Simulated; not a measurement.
# Simulated STM of Ir(331)

What would an STM show on Ir(331) at several biases?

Program: an electronic-structure code. Level of theory: plane-wave DFT, PBE, built-in PAW, in the first sound run; inputs show where later runs differ. Results are calculated unless marked as measured.

## (1) Starting point

The cell holds 11 atoms: 11 Ir. Cell: a = 2.715 Å, b = 6.072 Å, c = 25.810 Å, α = 90.0°, β = 90.0°, γ = 102.9°. Vacuum lies along c.

## (2) Relaxing the slab

The structure is relaxed first, because levels and dipoles at a surface follow the positions of the outer atoms.

input.yaml

```yaml
crystal:
  lattice:
    - [2.71529004, 0.0, 0.0]
    - [-1.35764502, 5.91783744, 0.0]
    - [0.0, 0.0, 25.8095641806]
  atoms:
    - { symbol: Ir, position: [0.05263158, 0.10526316, 0.3293352782] }
    - { symbol: Ir, position: [0.73684211, 0.47368421, 0.3634682226] }
    - { symbol: Ir, position: [0.42105263, 0.84210526, 0.3976011669] }
    - { symbol: Ir, position: [0.10526316, 0.21052632, 0.4317341113] }
    - { symbol: Ir, position: [0.78947368, 0.57894737, 0.4658670556] }
    - { symbol: Ir, position: [0.47368421, 0.94736842, 0.5] }
    - { symbol: Ir, position: [0.15789474, 0.31578947, 0.5341329444] }
    - { symbol: Ir, position: [0.84210526, 0.68421053, 0.5682658887] }
    - { symbol: Ir, position: [0.52631579, 0.05263158, 0.6023988331] }
    - { symbol: Ir, position: [0.21052632, 0.42105263, 0.6365317774] }
    - { symbol: Ir, position: [0.89473684, 0.78947368, 0.6706647218] }
kpoints:
  mp_grid: { grid: [10, 5, 1] }
hamiltonian:
  xc: pbe
scf:
  occupations: { method: fermi_dirac, width: 0.1 }
  convergence: { dr2_threshold: 1.0e-08 }
efield:
  axis: 3
  dipole_correction: true
  ramp_position: 0.97
  ramp_width: 0.06
relax:
  f_tol: 0.015
  max_steps: 90
  constraints: [{ sites: [0, 1, 2] }]
output:
  write_potential: true
  write_density: true
  volumetric_format: npy
```

The run is started by

```bash
dft run input.yaml --threads 4 --pin off --max-ram 6144MiB --backend cpu --events-out ev --progress --plain --runs-dir out
```

Numbers of over 12 decimals in the logs are rounded to 6 here.

The program printed:

```text
Warning: crystal.symmetry: narrowed to the stabiliser of the k-point mesh — unitary ops 2 → 1; excluded 1 operation that carries a point of the 10×5×1 mesh (shift [0, 0, 0]) off the mesh (the run samples exactly the mesh kpoints.mp_grid names, as under crystal.symmetry.detect: false, and its converged state has the mesh's symmetry, not the crystal's; ε∞, the Born charges and the force constants of a linear response (`dielectric:` by the response, `phonons.method: dfpt`) are averaged over those of the crystal's operations that the state keeps within a tolerance, where `mesh_tensors`, `unaveraged_element` or `gamma_mean_max_change_ev_ang2` stands beside them; [rest of the remark cut]
Engine: dft, x86_64-unknown-linux-gnu
Pseudopotentials: kind: paw
Pseudopotential: Ir, paw, valence charge 17, recommended cutoff 420 eV (normal), Ir.paw
Functional definition: PBE
  parameter kappa = 0.804
  parameter beta = 0.066725
  exchange = pbe_x(kappa = kappa, mu = beta*pi^2/3)
  correlation = pbe_c(beta = beta)
Crystal: 11 atoms, lattice volume = 414.725 Å³
Basis set: ecut = 420 eV, 8109 PW (Γ), exchange–correlation on 40×90×360 points (8 copies of the dense FFT grid, shifted against one another)
Bands: 113, of which v1, the nominal top of the filled ones, is band 94 counted from 1 (93 counted from 0)
Symmetry: 1 space group operations
k-points: 26 of 50 (time reversal used)
Non-local potential: Ir, projectors of the file, l = 0: 3, l = 1: 2, l = 2: 2, l = 3: 1
PAW form: soft (Blöchl's): semilocal exchange-correlation on the pseudo side does not see the compensation charge
PAW one-centre angular grid: Ir, 590 points (default); XC on 64 Gauss nodes
Initial density: superposition of atomic densities (neutral atoms: chi_scale 0, normalization atom), corrected by the library's trained network
Initial wavefunctions: pseudopotential atomic-orbital guess
Functional: x = pbe(κ = 0.804, μ = 0.219515), c = pbe(β = 0.066725)
SCF iter   1: F=—  HF=-131282.972581 eV  |F-HF|=—  |Δ(HF+E_count)|=         —  Δρ=8.94e-3  dr2=2.76e0  ethr=1.77e-3  p=-0.000 e·Å  D=-3.94e-11 V/Å  ΔV_dip=0.00 eV  dr2_dipole=1.69e-6  V_vac-E_F(+/−)=4.80/4.80 eV  ⟨swp⟩=7.3  Hψ=12334  notcnv=0  defer=34
efield: sawtooth ramp at fractional position 0.9700 (set: `efield.ramp_position`, or a place that a band, a saddle search or an elastic batch's reference lends), width 0.0600; the density the first Hamiltonian is built on has a dipole p = -0.000 e·Å; the dipole correction subtracts the counter field D = -3.94e-11 V/Å, which shifts the + side's vacuum level by +0.00 eV against the − side's; the planar-averaged density in the ramp window peaks in size at 1.0e-5 e/Å³
preconditioner: auto → LDOS  [metal: Δε(μ)=0.031 eV  Ē_g=6.165 eV  σ=0.100 eV  W_gap=0.08  n_scr=82 (ndim 8)  ℏωp=18.1 eV  f_vac=0.559  D(μ)=13.02/eV (n_scr^D=74)  β→1.0]
SCF iter   2: F=—  HF=-131282.922817 eV  |F-HF|=—  |Δ(HF+E_count)|=   4.98e-2  Δρ=2.73e-3  dr2=3.46e-2  ethr=1.48e-3  p=0.000 e·Å  D=3.09e-5 V/Å  ΔV_dip=-0.00 eV  dr2_dipole=3.02e-6  V_vac-E_F(+/−)=5.07/5.07 eV  ⟨swp⟩=2.1  Hψ=3468  notcnv=0  defer=61
SCF iter   3: F=—  HF=-131282.920114 eV  |F-HF|=—  |Δ(HF+E_count)|=   2.70e-3  Δρ=1.39e-3  dr2=2.17e-2  ethr=1.85e-5  p=0.000 e·Å  D=7.46e-6 V/Å  ΔV_dip=-0.00 eV  dr2_dipole=1.35e-7  V_vac-E_F(+/−)=5.08/5.08 eV  ⟨swp⟩=3.1  Hψ=6061  notcnv=0  defer=64
SCF iter   4: F=—  HF=-131282.915797 eV  |F-HF|=—  |Δ(HF+E_count)|=   4.32e-3  Δρ=4.03e-4  dr2=1.59e-3  ethr=1.16e-5  p=0.000 e·Å  D=3.36e-6 V/Å  ΔV_dip=-0.00 eV  dr2_dipole=1.05e-9  V_vac-E_F(+/−)=5.11/5.11 eV  ⟨swp⟩=2.0  Hψ=4277  notcnv=0  defer=64
SCF iter   5: F=—  HF=-131282.915623 eV  |F-HF|=—  |Δ(HF+E_count)|=   1.74e-4  Δρ=7.57e-5  dr2=9.53e-5  ethr=8.48e-7  p=0.000 e·Å  D=2.02e-6 V/Å  ΔV_dip=-0.00 eV  dr2_dipole=1.81e-10  V_vac-E_F(+/−)=5.11/5.11 eV  ⟨swp⟩=2.0  Hψ=4243  notcnv=0  defer=64
SCF iter   6: F=—  HF=-131282.915657 eV  |F-HF|=—  |Δ(HF+E_count)|=   3.43e-5  Δρ=3.05e-5  dr2=1.07e-5  ethr=5.10e-8  p=0.000 e·Å  D=1.65e-6 V/Å  ΔV_dip=-0.00 eV  dr2_dipole=7.88e-11  V_vac-E_F(+/−)=5.12/5.12 eV  ⟨swp⟩=2.2  Hψ=4552  notcnv=0  defer=64
SCF iter   7: F=—  HF=-131282.915419 eV  |F-HF|=—  |Δ(HF+E_count)|=   2.38e-4  Δρ=1.61e-5  dr2=2.60e-6  ethr=5.75e-9  p=0.000 e·Å  D=1.40e-7 V/Å  ΔV_dip=-0.00 eV  dr2_dipole=2.24e-11  V_vac-E_F(+/−)=5.12/5.12 eV  ⟨swp⟩=2.8  Hψ=5743  notcnv=0  defer=64
SCF iter   8: F=—  HF=-131282.915420 eV  |F-HF|=—  |Δ(HF+E_count)|=   6.25e-7  Δρ=6.02e-6  dr2=2.97e-7  ethr=1.39e-9  p=0.000 e·Å  D=2.58e-7 V/Å  ΔV_dip=-0.00 eV  dr2_dipole=5.28e-12  V_vac-E_F(+/−)=5.12/5.12 eV  ⟨swp⟩=2.4  Hψ=4619  notcnv=0  defer=64
SCF iter   9: F=—  HF=-131282.915420 eV  |F-HF|=—  |Δ(HF+E_count)|=   3.23e-7  Δρ=1.90e-6  dr2=1.80e-8  ethr=1.59e-10  p=0.000 e·Å  D=2.34e-8 V/Å  ΔV_dip=-0.00 eV  dr2_dipole=4.71e-12  V_vac-E_F(+/−)=5.13/5.13 eV  ⟨swp⟩=2.1  Hψ=4320  notcnv=0  defer=64
SCF iter  10: F=-131282.915420 eV  HF=-131282.915420 eV  |F-HF|=2.80e-8  |Δ(HF+E_count)|=   7.97e-8  Δρ=6.80e-7  dr2=1.79e-9  ethr=5.35e-12  p=0.000 e·Å  D=2.53e-8 V/Å  ΔV_dip=-0.00 eV  dr2_dipole=1.41e-16  V_vac-E_F(+/−)=5.13/5.13 eV  ⟨swp⟩=10.1  Hψ=20867  notcnv=0
SCF 1 converged in 10 iterations: F = -131282.915420 eV  dr2 = 1.79e-9
  greatest PAW one-centre occupation: 1.000 electrons in one spin orbital (limit 2), on the Ir atom at site 5 (counted from 0), in its partial waves of l = 0
relax step   1: F+E_penalty+E_count = -131282.91541998 eV  Δ(F+E_penalty+E_count) = +0.000e0 eV  max|allowed force component| = 1.189e0 eV/Å  Δτ_max = 0.0000 Å  (10 SCF iters, accepted)
Initial density: handed on by an earlier stage of this run
Initial wavefunctions: those handed on with the density
iter 1 solved again at ethr=1.37e-3 eV; its pass at ethr=3.10e-3 eV (dr2=2.57e0 eV) is discarded
SCF iter   1: F=—  HF=-131283.027002 eV  |F-HF|=—  |Δ(HF+E_count)|=         —  Δρ=1.13e-2  dr2=2.17e0  ethr=1.37e-3  p=0.000 e·Å  D=3.29e-7 V/Å  ΔV_dip=-0.00 eV  dr2_dipole=6.28e-1  V_vac-E_F(+/−)=5.11/5.11 eV  ⟨swp⟩=1.4  Hψ=9878  notcnv=0  defer=61
efield: sawtooth ramp at fractional position 0.9700 (set: `efield.ramp_position`, or a place that a band, a saddle search or an elastic batch's reference lends), width 0.0600; the density the first Hamiltonian is built on has a dipole p = 0.000 e·Å; the dipole correction subtracts the counter field D = 3.29e-7 V/Å, which shifts the + side's vacuum level by -0.00 eV against the − side's; the planar-averaged density in the ramp window peaks in size at 6.3e-6 e/Å³
[...]
SCF iter   8: F=—  HF=-131283.059852 eV  |F-HF|=—  |Δ(HF+E_count)|=   4.31e-7  Δρ=3.70e-6  dr2=1.30e-7  ethr=2.46e-10  p=0.005 e·Å  D=2.05e-3 V/Å  ΔV_dip=-0.05 eV  dr2_dipole=4.02e-9  V_vac-E_F(+/−)=5.06/5.11 eV  ⟨swp⟩=2.2  Hψ=4413  notcnv=0  defer=63
SCF iter   9: F=—  HF=-131283.059852 eV  |F-HF|=—  |Δ(HF+E_count)|=   2.28e-8  Δρ=1.23e-6  dr2=1.34e-8  ethr=6.95e-11  p=0.005 e·Å  D=2.06e-3 V/Å  ΔV_dip=-0.05 eV  dr2_dipole=2.04e-11  V_vac-E_F(+/−)=5.06/5.11 eV  ⟨swp⟩=2.8  Hψ=5208  notcnv=0  defer=63
SCF iter  10: F=-131283.059852 eV  HF=-131283.059852 eV  |F-HF|=9.60e-9  |Δ(HF+E_count)|=   1.83e-8  Δρ=4.48e-7  dr2=2.25e-9  ethr=5.35e-12  p=0.005 e·Å  D=2.07e-3 V/Å  ΔV_dip=-0.05 eV  dr2_dipole=4.07e-12  V_vac-E_F(+/−)=5.06/5.11 eV  ⟨swp⟩=10.0  Hψ=20473  notcnv=0
SCF 3 converged in 10 iterations: F = -131283.059852 eV  dr2 = 2.25e-9
relax step   3: F+E_penalty+E_count = -131283.05985163 eV  Δ(F+E_penalty+E_count) = -1.192e-1 eV  max|allowed force component| = 2.159e-1 eV/Å  Δτ_max = 0.0982 Å  (10 SCF iters, accepted)
[...]
relax step   4: F+E_penalty+E_count = -131283.05719364 eV  Δ(F+E_penalty+E_count) = +2.658e-3 eV  max|allowed force component| = 1.931e-1 eV/Å  Δτ_max = 0.0406 Å  (8 SCF iters, rejected (line search))
SCF iter   1: F=—  HF=-131283.064330 eV  |F-HF|=—  |Δ(HF+E_count)|=         —  Δρ=1.36e-3  dr2=1.23e-2  ethr=1.50e-4  p=0.001 e·Å  D=5.63e-4 V/Å  ΔV_dip=-0.01 eV  dr2_dipole=4.14e-3  V_vac-E_F(+/−)=5.09/5.10 eV  ⟨swp⟩=2.9  Hψ=5370  notcnv=0  defer=61
efield: sawtooth ramp at fractional position 0.9700 (set: `efield.ramp_position`, or a place that a band, a saddle search or an elastic batch's reference lends), width 0.0600; the density the first Hamiltonian is built on has a dipole p = 0.001 e·Å; the dipole correction subtracts the counter field D = 5.63e-4 V/Å, which shifts the + side's vacuum level by -0.01 eV against the − side's; the planar-averaged density in the ramp window peaks in size at 4.3e-6 e/Å³
preconditioner: auto → LDOS  [metal: Δε(μ)=0.009 eV  Ē_g=6.225 eV  σ=0.100 eV  W_gap=0.02  n_scr=82 (ndim 8)  ℏωp=18.1 eV  f_vac=0.561  D(μ)=12.82/eV (n_scr^D=70)  β→1.0]
SCF iter   2: F=—  HF=-131283.064139 eV  |F-HF|=—  |Δ(HF+E_count)|=   1.91e-4  Δρ=6.33e-4  dr2=4.70e-3  ethr=6.57e-6  p=0.004 e·Å  D=1.64e-3 V/Å  ΔV_dip=-0.04 eV  dr2_dipole=2.06e-4  V_vac-E_F(+/−)=5.07/5.11 eV  ⟨swp⟩=3.2  Hψ=6872  notcnv=0  defer=61
SCF iter   3: F=—  HF=-131283.063228 eV  |F-HF|=—  |Δ(HF+E_count)|=   9.11e-4  Δρ=2.68e-4  dr2=8.82e-4  ethr=2.51e-6  p=0.003 e·Å  D=1.20e-3 V/Å  ΔV_dip=-0.03 eV  dr2_dipole=3.51e-6  V_vac-E_F(+/−)=5.08/5.11 eV  ⟨swp⟩=2.0  Hψ=4338  notcnv=0  defer=61
SCF iter   4: F=—  HF=-131283.063018 eV  |F-HF|=—  |Δ(HF+E_count)|=   2.10e-4  Δρ=5.79e-5  dr2=2.46e-5  ethr=4.72e-7  p=0.003 e·Å  D=1.25e-3 V/Å  ΔV_dip=-0.03 eV  dr2_dipole=7.74e-7  V_vac-E_F(+/−)=5.07/5.11 eV  ⟨swp⟩=2.5  Hψ=4572  notcnv=0  defer=61
SCF iter   5: F=—  HF=-131283.063026 eV  |F-HF|=—  |Δ(HF+E_count)|=   8.21e-6  Δρ=2.42e-5  dr2=5.41e-6  ethr=1.32e-8  p=0.003 e·Å  D=1.25e-3 V/Å  ΔV_dip=-0.03 eV  dr2_dipole=3.27e-10  V_vac-E_F(+/−)=5.07/5.11 eV  ⟨swp⟩=2.7  Hψ=5340  notcnv=0  defer=61
SCF iter   6: F=—  HF=-131283.062776 eV  |F-HF|=—  |Δ(HF+E_count)|=   2.50e-4  Δρ=7.00e-6  dr2=3.71e-7  ethr=2.89e-9  p=0.003 e·Å  D=1.25e-3 V/Å  ΔV_dip=-0.03 eV  dr2_dipole=3.36e-9  V_vac-E_F(+/−)=5.08/5.11 eV  ⟨swp⟩=2.2  Hψ=4527  notcnv=0  defer=61
SCF iter   7: F=—  HF=-131283.062776 eV  |F-HF|=—  |Δ(HF+E_count)|=   3.22e-7  Δρ=3.37e-6  dr2=4.28e-8  ethr=1.98e-10  p=0.003 e·Å  D=1.24e-3 V/Å  ΔV_dip=-0.03 eV  dr2_dipole=1.31e-9  V_vac-E_F(+/−)=5.08/5.11 eV  ⟨swp⟩=3.2  Hψ=5495  notcnv=0  defer=61
SCF iter   8: F=-131283.062777 eV  HF=-131283.062777 eV  |F-HF|=1.20e-8  |Δ(HF+E_count)|=   1.40e-7  Δρ=1.04e-6  dr2=5.40e-9  ethr=5.35e-12  p=0.003 e·Å  D=1.24e-3 V/Å  ΔV_dip=-0.03 eV  dr2_dipole=9.49e-11  V_vac-E_F(+/−)=5.08/5.11 eV  ⟨swp⟩=11.0  Hψ=21397  notcnv=0
SCF 5 converged in 8 iterations: F = -131283.062777 eV  dr2 = 5.40e-9
relax step   5: F+E_penalty+E_count = -131283.06277653 eV  Δ(F+E_penalty+E_count) = -2.925e-3 eV  max|allowed force component| = 8.931e-3 eV/Å  Δτ_max = 0.0127 Å  (8 SCF iters, accepted)
NSCF: frozen V_eff on 26 k-points
the band table was solved once a step of the walk had ended and its energy, with any forces and stress, was formed, with the checks that follow a solve (15251 applications of the Hamiltonian). They found nothing against the state; the energy, forces and stress were not computed again (output.eigenvalues in the input reference)
SCF converged after 8 iterations
Free energy (F): -131283.062777 eV
Harris-Foulkes:  -131283.062777 eV  (|F-HF|=1.20e-8)
Internal energy: -131282.638590 eV  (E = F + TS)
E sigma→0 (E₀):  -131282.850683 eV
Entropy (-TS):   -0.424187 eV (-38.562 meV/atom)
Fermi energy:    6.464793 eV
Dipole field:    D = 0.001251 V/Å  (p = 0.002867 e·Å, saw-weighted, corrected)
Work function:   Φ+ = 5.0753 eV   Φ− = 5.1076 eV
Levels:          The Fermi level and band energies are counted from a zero that moves with the ramp; work functions are not
--- Per-component energies (eV) ---
  E_band       = -4456.921552
  E_kinetic    = 6839.656369
  E_local      = -341853.267438  (includes V_loc(G=0)·N_el)
  E_nonlocal   = 803.337703
  E_hartree    = 167796.674569
  E_xc         = -2938.575112
  E_vxc        = -3288.471970  (∫ρ·V_xc dr)
  E_paw        = -101457.964853  (= ΣΔE_a)
  E_vpaw       = -2551.530841  (= ΣTr[D̂ρ^β])
  E_aug_tail   = 0.000626  (compensation charges beyond the density's cutoff)
  E_efield     = 0.000002  (sawtooth field / dipole correction)
  E_vefield    = -0.000177  (∫n·V_field dr)
  E_ewald      = 139527.499545
  E_smearing   = -0.424187  (= −TS)
  E_closure    = 0.000000  (closes the sum)
  Σ components = -131283.062777   (vs F -131283.062777, Δ=0.00e0)
--- Forces (eV/Å), atoms counted from 1 ---
  atom   1  Ir     0.00239630     0.48609419     1.13890908
  atom   2  Ir    -0.00242919    -0.22615907    -0.22339713
  atom   3  Ir     0.00022741    -0.26853809    -0.89728542
  atom   4  Ir    -0.00022687     0.00162876     0.00508872
  atom   5  Ir    -0.00006891    -0.00775083    -0.00853093
  atom   6  Ir     0.00009061     0.00705504    -0.00729361
  atom   7  Ir    -0.00022694     0.00293841    -0.00361982
  atom   8  Ir     0.00020023     0.00893083    -0.00062490
  atom   9  Ir     0.00014184    -0.00413843     0.00415191
  atom  10  Ir    -0.00017584     0.00195223    -0.00815693
  atom  11  Ir     0.00007132    -0.00200357     0.00076111
  max |Σ_I F_I| component: 9.45e-6 eV/Å
--- Band table (eV; the first three rows and the last of 26) ---
  k-point 0: bands = [... 90 lower, 5.5912, 5.9047, 6.0394, 6.0706, 6.2296, 6.6074, 6.7180, 6.8841, ... 15 higher]
  k-point 1: bands = [... 90 lower, 5.6104, 5.9478, 5.9764, 6.0756, 6.3500, 6.4503, 6.5812, 6.7565, ... 15 higher]
  k-point 2: bands = [... 90 lower, 5.8126, 5.8535, 5.9961, 6.2253, 6.4163, 6.4361, 6.4752, 6.5976, ... 15 higher]
  k-point 25: bands = [... 90 lower, 7.0300, 7.0972, 7.2352, 7.3182, 7.3981, 7.5524, 7.6301, 7.7282, ... 15 higher]
--- Relaxed structure (5 steps of the walk, 4 accepted, 0 SCFs on fresh bases) ---
  F+E_penalty+E_count = -131283.06277653 eV   max|allowed force component| = 8.931e-3 eV/Å
  atoms:
    - { symbol: Ir, position: [0.052632, 0.105263, 0.3293352782] }
    - { symbol: Ir, position: [0.736842, 0.473684, 0.3634682226] }
    - { symbol: Ir, position: [0.421053, 0.842105, 0.3976011669] }
    - { symbol: Ir, position: [0.108050, 0.215567, 0.430827] }
    - { symbol: Ir, position: [0.793130, 0.585340, 0.466492] }
    - { symbol: Ir, position: [0.475757, 0.950819, 0.500492] }
    - { symbol: Ir, position: [0.156917, 0.313332, 0.533658] }
    - { symbol: Ir, position: [0.842623, 0.684690, 0.568101] }
    - { symbol: Ir, position: [0.531627, 0.062110, 0.606449] }
    - { symbol: Ir, position: [0.214305, 0.427229, 0.636336] }
    - { symbol: Ir, position: [0.892596, 0.784187, 0.667570] }
```

The job ended after 2.3 min (4 threads of Intel Xeon Platinum 8488C (Sapphire Rapids), shared host; peak memory 1.7 GiB).

Relaxation path:

```
step  energy less that of the first step (eV)  largest force component (eV/Å)
   1                                   0.0000                          1.1885
   2                                  -0.0253                          1.8470
   3                                  -0.1444                          0.2159
   4                                  -0.1418                          0.1931
   5                                  -0.1474                          0.0089
```

Relaxation step 4 was tried and not accepted.

The atoms that moved most (Å):

```csv
atom,dx,dy,dz,length
Ir9,0.002,0.056,0.105,0.119
Ir11,0.001,-0.031,-0.080,0.086
Ir5,0.001,0.038,0.016,0.041
Ir4,0.001,0.030,-0.023,0.038
Ir10,0.002,0.037,-0.005,0.037
Ir6,0.001,0.020,0.013,0.024
Ir7,0.001,-0.015,-0.012,0.019
Ir8,0.001,0.003,-0.004,0.005
```

This step gave:

```yaml
energy_at_zero_smearing: -131282.8507 eV
work_function_upper_face: 5.075 eV
work_function_lower_face: 5.108 eV
dipole_along_the_normal: 0.002867 e·Å
step_between_the_vacuum_levels: -0.03229 eV
```

The relaxation took 5 steps and lowered the energy by 0.15 eV; the largest force on the free atoms ends at 0.0089 eV/Å.

The work function of the upper face is 5.08 eV.

(Continued in part 2 of 3.)

[Logs are printed without paths, hosts, clocks, repeated set-up lines and the standing remarks that a program may print on its own settings, such as how far it seeks lower states.]

[Hosts, paths, dates, database ids (printed as entryN), source tags and the programs' standing remarks are cut or masked in the printed files.]
